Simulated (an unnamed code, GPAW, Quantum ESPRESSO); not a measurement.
# Photoemission of graphene with a substitutional Fe in every 8 sites, part 3 of 10

What would XPS and angle-resolved spectra of graphene with a substitutional Fe in every 8 sites look like?

unnamed code, Quantum ESPRESSO 7.5 and GPAW 26.7.0; DFT, PBEsol, plane-wave PAW, default files, scalar-relativistic (the session's first sound run).

So far, work function, upper face (eV): step 2 (the plain sheet) 4.34; step 3 (relaxing the atoms) 2.94.

## (4) Bands, DOS and potential (continued)

A(k,E), total, spin up over k along the path and E. Zero: Fermi level.

Ten even steps from '_' (0.00 eV⁻¹) to '@' (1.87 eV⁻¹), each cell a mean:
```
__....::::....--..##@@######%%@@--..__::--::--::--::________
____..::________::::--##**##==....::::....::______..::..____
..::==..::::..::==--::______..--==--..::--==______..----::..
++--______::==::::::::..__..--==--..__..____++====::..::--++
==--..........::..::--++++++--____::..________..........--==
____::....______......________..::........________..::--____
::..______......____--++++++--..__________::--**++--____..::
::--====--::::::::::::..__..::::==----==----..__..::------::
______________________________________________________....__
----==..____........::******++--..____....::======--::::::--
______--..________==--______::::::::......::______..::______
::::....----==++==..__________::::::......____________::::::
__..::--==::..__......--==--::............::======::::::..__
::........==--::__________________..::====--____________..::
________________..____::--::....::::--++::::--==..__________
________....--..--====..__..--::::::======::..__..::..______
____________--%%**::..........::--==::____..----==..________
__________::--::==++::______::++==________..______--::______
________--::________==**++**++....__________________--______
______==----::..__________________....________________==____
__..++--::__________________________..________________....__
..==________________________________..::________________--..
```
Columns: k along the path (Å⁻¹) from 0 to 4.02; rows upwards: E (eV) from -9.7 to 4.17.

A(k,E), total, spin dn over k along the path and E. Zero: Fermi level.

Ten even steps from '0' (0.00 eV⁻¹) to '9' (1.87 eV⁻¹), each cell a mean:
```
011221131797778931023232320000
001200002237674112211200012100
124122124320001343123400013321
530002422221013431010054421235
431111121235553002100001111134
002110001110000121111000012300
210001110035553100000236530012
234432222221012243343310123332
000000000000000000000000000110
334100111126665310011244432223
000310000430002222111200012000
221133454100000222111000000222
012342101113432111111244422210
211114320000000001244300000012
000000001002321122352234100000
000011313441013222444210121000
000000386211111234200133410000
000002324520002540000100032000
000032000046565110000000003000
000433210000000001100000000400
015320000000000000100000000110
140000000000000000120000000031
```
Columns: k along the path (Å⁻¹) from 0 to 4.02; rows upwards: E (eV) from -9.7 to 4.17.

Peaks of A(k,E) at the labelled points: for each region the eleven nearest the zero at most, each over 6 % of that point's highest, less those above the energy where the solved bands run out; weight and spread sum the levels within three half widths or 0.3 eV, so near peaks share levels. Peaks of the spectral function:

```
point  weight on  E (eV)  A (1/eV)  weight near the peak  rms spread of levels (eV)
    K      total   -4.36     1.883                 0.581                      0.062
    K      total   -4.24     2.358                 0.581                      0.062
    K      total   -3.36     2.389                 0.368                          0
    K      total   -2.98     2.441                 0.375                          0
    K      total    -1.6      6.46                  1.02                          0
    K      total   -0.28     3.261                 1.089                      0.059
    K      total   -0.16     4.676                 1.089                      0.059
    K      total    1.44     7.683                  1.19                          0
    K      total     1.8     8.344                 1.303                      0.005
    K      total    2.38     2.555                 0.397                          0
    Γ      total   -6.34     2.663                 0.419                          0
    Γ      total   -5.22     6.097                 0.971                          0
    Γ      total   -3.74     5.711                 0.922                          0
    Γ      total   -1.74     10.11                 1.919                      0.072
    Γ      total   -1.54      2.69                 1.919                      0.072
    Γ      total   -0.04     8.357                 1.447                      0.016
    Γ      total     1.4     9.181                 1.453                          0
    Γ      total    1.84     1.162                 0.159                          0
    Γ      total    3.42     12.47                 1.929                          0
    Γ      total    3.82     9.423                 1.473                      0.001
    M      total   -7.52     0.767                 0.118                          0
    M      total   -6.32     6.716                 1.194                      0.018
    M      total   -5.22     6.344                  1.01                          0
    M      total   -3.74     6.352                 1.026                          0
    M      total   -1.74     5.219                  1.36                      0.096
    M      total   -1.54     3.895                  1.36                      0.096
    M      total   -0.04     8.945                 1.518                      0.015
    M      total     1.4     1.267                 0.183                          0
    M      total    1.84     8.134                  1.28                          0
    M      total    3.82     5.196                 0.842                      0.001
```

The DOS has structure finer than the step of the table below, so its rows give means over 1 eV, whole bins alone (the curve runs from -20.6 to 3.88 eV). Peaks (eV: height): total -5.3: 8.33, -0.3: 10.9, 1.8: 5.78, 3.6: 6.37; C 2p -6.2: 3.40, -5.3: 6.90, -3.7: 3.66, 3.6: 3.55; Fe 3d -1.6: 2.47, -0.3: 8.23, 1.8: 1.32; C 2s -17.9: 1.58, -16.9: 1.13, -14.6: 1.62, -12.8: 1.31; Fe 4s -3.2: 0.133, 0.8: 0.326, 1.8: 0.859, 2.8: 0.554.

* holds the states left over by the projection beside any projected weight of its own. Table of DOS by E, zero at the Fermi level; means over each step; values in states/eV/cell:

```
E (eV)  total    C 2p    Fe 3d     C 2s    Fe 4s   Fe 4p*
   -20      0       0        0        0        0        0
   -19  0.386  0.0323   8.9e-4    0.330   0.0179   2.4e-4
   -18   1.57   0.328  0.00882     1.19   0.0235  0.00184
   -17   1.04   0.355  0.00747    0.655  0.00751   9.8e-4
   -16  0.693   0.275  0.00658    0.399  0.00174   5.3e-4
   -15   1.77   0.729   0.0172    0.978   0.0209  0.00290
   -14  0.562   0.227  0.00914    0.319   8.2e-4   6.3e-4
   -13   1.36   0.715   0.0175    0.595   0.0223  0.00244
   -12   1.19   0.698   0.0310    0.435  0.00730  0.00981
   -11   1.31   0.919   0.0332    0.335  0.00993   0.0163
   -10   1.39   0.985   0.0386    0.348  0.00798   0.0138
    -9   1.07   0.850   0.0249    0.184  0.00487  0.00952
    -8   1.39    1.17   0.0420    0.156  0.00508   0.0126
    -7   2.55    2.24   0.0949    0.132   0.0322   0.0414
    -6   3.19    2.70    0.186    0.207   0.0552   0.0381
    -5   3.31    2.62    0.418    0.200   0.0454   0.0290
    -4   3.10    2.19    0.753   0.0794   0.0510   0.0234
    -3   2.82    1.66     1.04   0.0392   0.0710   0.0178
    -2   3.02    1.63     1.32   0.0134   0.0313   0.0173
    -1  0.788   0.219    0.543  0.00831  0.00985  0.00783
     0   3.98   0.964     2.79   0.0435    0.108   0.0700
     1   1.66   0.698    0.584   0.0392    0.222    0.113
     2   3.34    1.43    0.636    0.241    0.425    0.605
     3   3.10    1.51    0.581    0.215    0.234    0.559
```

Sums over each group's atoms; a table of it gives point samples, which can step over narrow peaks. Table of DOS of the group by E, zero at the Fermi level; values in states/eV:

```
E (eV)  next shell: C 2p  centre: C 2p  centre: Fe 3d  centre: C 2s  next shell: C 2s  centre: Fe 4s
   -20                 0             0              0             0                 0              0
   -19            5.0e-4       0.00196         8.4e-5        0.0147            0.0288        0.00272
   -18             0.207         0.234         0.0118         0.487             0.991         0.0215
   -17             0.292         0.218         0.0102         0.260             0.707         0.0138
   -16             0.162         0.109        0.00658         0.111             0.278        0.00122
   -15             0.555         0.251         0.0141         0.482             0.589         0.0350
   -14            0.0353        0.0388        0.00357        0.0392            0.0719         5.7e-5
   -13             0.913        0.0649         0.0206         0.539             0.260         0.0328
   -12             0.588        0.0912         0.0353         0.360            0.0916        0.00371
   -11             0.872         0.368         0.0412         0.255             0.189         0.0133
   -10             0.436         0.172         0.0318         0.161            0.0782        0.00403
    -9             0.582         0.243         0.0278        0.0978             0.130        0.00501
    -8             0.549         0.409         0.0358        0.0389            0.0904        0.00185
    -7              1.75          1.04          0.119        0.0754             0.101         0.0335
    -6              1.05         0.911          0.164         0.118            0.0652         0.0373
    -5             0.373         0.197         0.0911        0.0332           0.00619        0.00660
    -4             0.666         0.974          0.477       0.00723            0.0208         0.0577
    -3             0.477          1.44           1.18        0.0199            0.0234         0.0964
    -2             0.672         0.749           1.02       0.00423           0.00403         0.0285
    -1            2.4e-4        3.3e-4         7.1e-4        1.9e-6            8.5e-6         1.8e-5
     0             0.403         0.117           1.20        0.0101            0.0103         0.0569
     1             0.266         0.535          0.628        0.0205           0.00623          0.206
     2             0.499         0.700          0.380         0.118            0.0206          0.316
     3             0.218         0.903          0.529         0.184            0.0170          0.182
```

This run's widths, added to any smearing of the DOS itself: Gaussian 0.35 eV, Lorentzian 0.05 eV plus 0.08 an eV of depth. Table of intensity by binding energy, zero at the Fermi level; values in % of the maximum within 13 eV:

```
binding energy (eV)  21.2 eV  60 eV  100 eV  1486.7 eV  9251.7 eV
                 -1     1.58  0.807   0.739      0.779       1.34
                  0     39.0   36.1    35.9       35.9       37.9
                  1     9.85   6.31    6.03       6.02       7.44
                  2     58.3   27.1    24.7       23.7       29.0
                  3     63.7   25.7    22.8       22.5       43.0
                  4     66.0   19.4    15.9       15.4       33.4
                  5     65.0   14.1    10.2       10.4       30.2
                  6     75.2   13.2    8.48       8.80       34.3
                  7     62.8   9.98    5.95       6.02       24.6
                  8     36.9   6.04    3.62       4.42       17.8
                  9     27.5   4.80    2.95       4.52       19.7
                 10     26.1   5.12    3.27       5.95       27.2
                 11     19.6   5.21    3.36       6.62       31.2
                 12        -   4.80    3.25       7.52       36.6
                 13        -   4.50    3.11       8.20       42.1
                 14        -   3.63    2.61       7.51       37.8
                 15        -   4.73    3.45       10.4       53.4
                 16        -   3.50    2.59       8.07       41.1
                 17        -   3.70    2.81       9.31       47.9
                 18        -   3.69    2.91       10.3       54.8
                 19        -   2.01    1.61       5.87       32.1
                 20        -  0.779   0.614       2.13       11.5
```

Maxima picked by a test of local sharpness, so broad peaks and shoulders can be missing; peaks within 0.45 eV of a curve's cut are left out. Valence peaks, by row:

```
photon energy (eV)  binding energy (eV)  height (% of the maximum within 13 eV)  main shell  its share (%)
              21.2                 10.3                                   27.12        C 2p          91.92
              21.2                 6.25                                   75.38        C 2p          95.84
              21.2                  5.4                                     100        C 2p           94.4
              21.2                  4.4                                   61.68        C 2p          89.54
              21.2                  3.7                                   76.28        C 2p          86.89
              21.2                 1.75                                   68.64        C 2p          76.07
              21.2                  0.3                                   99.92       Fe 3d          54.97
                60                14.75                                   4.946        C 2s          56.23
                60                  5.4                                   19.36        C 2p          58.18
                60                  3.6                                   24.94       Fe 3d           67.8
                60                 2.95                                   25.84       Fe 3d          75.06
                60                  1.7                                   34.61       Fe 3d          81.71
                60                  0.3                                     100       Fe 3d          94.39
               100                 5.35                                   13.28       Fe 3d          56.12
               100                  2.9                                   23.04       Fe 3d          87.27
               100                  1.7                                   32.05       Fe 3d          90.97
               100                  0.3                                     100       Fe 3d          97.33
              1487                17.95                                   10.36        C 2s          95.37
              1487                14.75                                    10.8        C 2s          93.05
              1487                 12.7                                   8.849        C 2s          88.31
              1487                 5.35                                   13.24       Fe 3d             56
              1487                 2.95                                   22.62       Fe 3d          87.96
              1487                  1.7                                   30.98       Fe 3d          93.65
              1487                  0.3                                     100       Fe 3d          96.84
              9252                   18                                   54.82        C 2s          90.79
              9252                 14.8                                   55.07        C 2s          91.98
              9252                 12.7                                   45.26        C 2s          86.93
              9252                 5.45                                    43.6       Fe 4s          44.21
              9252                 4.45                                   35.92       Fe 4s          42.87
              9252                 3.15                                   45.64       Fe 4s           57.9
              9252                  1.7                                   37.74       Fe 3d          55.34
              9252                  0.3                                     100       Fe 3d          69.72
```

From the Fermi level. Table of planar mean, electrostatic potential by z:

```
z (Å)  planar mean, electrostatic potential (eV)
 0.00                                       3.69
 0.44                                       4.24
 0.73                                       4.61
 1.17                                       4.75
 1.61                                       4.75
 1.90                                       4.75
 2.34                                       4.75
 2.77                                       4.75
 3.07                                       4.75
 3.50                                       4.75
 3.94                                       4.75
 4.23                                       4.75
 4.67                                       4.73
 5.11                                       4.64
 5.40                                       4.45
 5.84                                       3.37
 6.28                                      -1.52
 6.57                                      -12.2
 7.01                                      -24.5
 7.45                                      -12.6
 7.88                                      -4.39
 8.18                                      -2.48
 8.61                                      0.641
 9.05                                       2.27
 9.34                                       2.59
 9.78                                       2.80
10.22                                       2.88
10.51                                       2.90
10.95                                       2.91
11.39                                       2.92
11.68                                       2.92
12.12                                       2.92
12.56                                       2.92
12.85                                       2.92
13.29                                       2.92
13.72                                       2.92
14.02                                       2.96
14.46                                       3.51
```

The intensity has structure finer than the step of the table below, so its rows give means over 1 eV, whole bins alone (the curve runs from -20.6 to 1.38 eV). Peaks (eV: height): Fe L-alpha -1.7: 37.6, -0.3: 99.9; C K -5.4: 99.9, -3.7: 70.2, -0.3: 46.9; C K, E along x -5.4: 104, -3.1: 56.7; C K, E along y -5.4: 104, -3.1: 56.7; C K, E along z -5.3: 91.2, -3.8: 141, -1.7: 123, -0.3: 113.

Shapes are the site's partial DOS without matrix elements, which overweights lines from ligand s bands. Intensity against emission energy less the core level's binding energy, zero at the Fermi level; means over each step; values in % of the unpolarised maximum:

```
emission energy less the core level's binding energy (eV)  Fe L-alpha   C K  C K, E along x  C K, E along y  C K, E along z
                                                      -20       0.106  1.73            2.48            2.48           0.223
                                                      -19       0.161  3.68            5.37            5.37           0.304
                                                      -18       0.247  7.19            10.6            10.6           0.400
                                                      -17       0.306  9.63            14.2            14.2           0.436
                                                      -16       0.362  11.1            16.4            16.4           0.485
                                                      -15       0.489  15.2            22.5            22.5           0.599
                                                      -14       0.534  13.6            20.1            20.1           0.679
                                                      -13       0.696  18.2            26.9            26.9           0.826
                                                      -12       0.972  22.4            33.0            33.0            1.08
                                                      -11        1.18  27.3            40.1            40.1            1.54
                                                      -10        1.30  28.2            41.1            41.1            2.46
                                                       -9        1.43  29.4            41.7            41.7            4.92
                                                       -8        2.09  39.5            49.8            49.8            18.7
                                                       -7        3.72  63.2            61.0            61.0            67.7
                                                       -6        7.04  80.5            79.3            79.3            82.7
                                                       -5        11.7  72.1            66.5            66.5            83.2
                                                       -4        20.0  63.0            33.0            33.0             123
                                                       -3        28.4  54.4            48.1            48.1            67.0
                                                       -2        33.1  47.7            23.1            23.1            96.9
                                                       -1        35.2  16.8            6.45            6.45            37.5
                                                        0        55.1  22.3            6.89            6.89            52.9
```

Window up to 3.9 eV. Shell moments, by row:

```
element  shell  occupied states an atom  centre of occupied part (eV)  rms width of occupied part (eV)  centre up to the window's top (eV)  rms width up to the window's top (eV)
     Fe     4s                   0.4623                        -6.876                            5.399                             -0.7735                                  5.115
     Fe    4p*                   0.2897                        -5.644                            3.796                                1.65                                   3.25
     Fe     3d                    7.162                        -2.276                            2.471                              -1.232                                  2.873
      C     2s                   0.9484                         -13.7                            4.122                               -12.4                                  5.902
      C     2p                    3.046                         -6.95                            4.177                              -5.149                                  5.296
```

Run time: 1.7 min on 4 threads of Arm Neoverse V1, shared host (unnamed code, SCF, states at listed k-points, fields at the nuclei and DOS, PBEsol, spin-polarised, FeC7, 8 atoms, k-mesh 12×12×1, cutoff 420 eV).

(Continued in part 4 of 10.)

[Logs are printed without paths, hosts, clocks, repeated set-up lines and the standing remarks that a program may print on its own settings, such as how far it seeks lower states.]

[Hosts, paths, dates, database ids (printed as entryN), source tags and the programs' standing remarks are cut or masked in the printed files.]

[Maps of the electrostatic potential energy from the unnamed code leave out the sawtooth potential of an applied field or a dipole correction, so their vacuum need not be flat; work functions include it.]
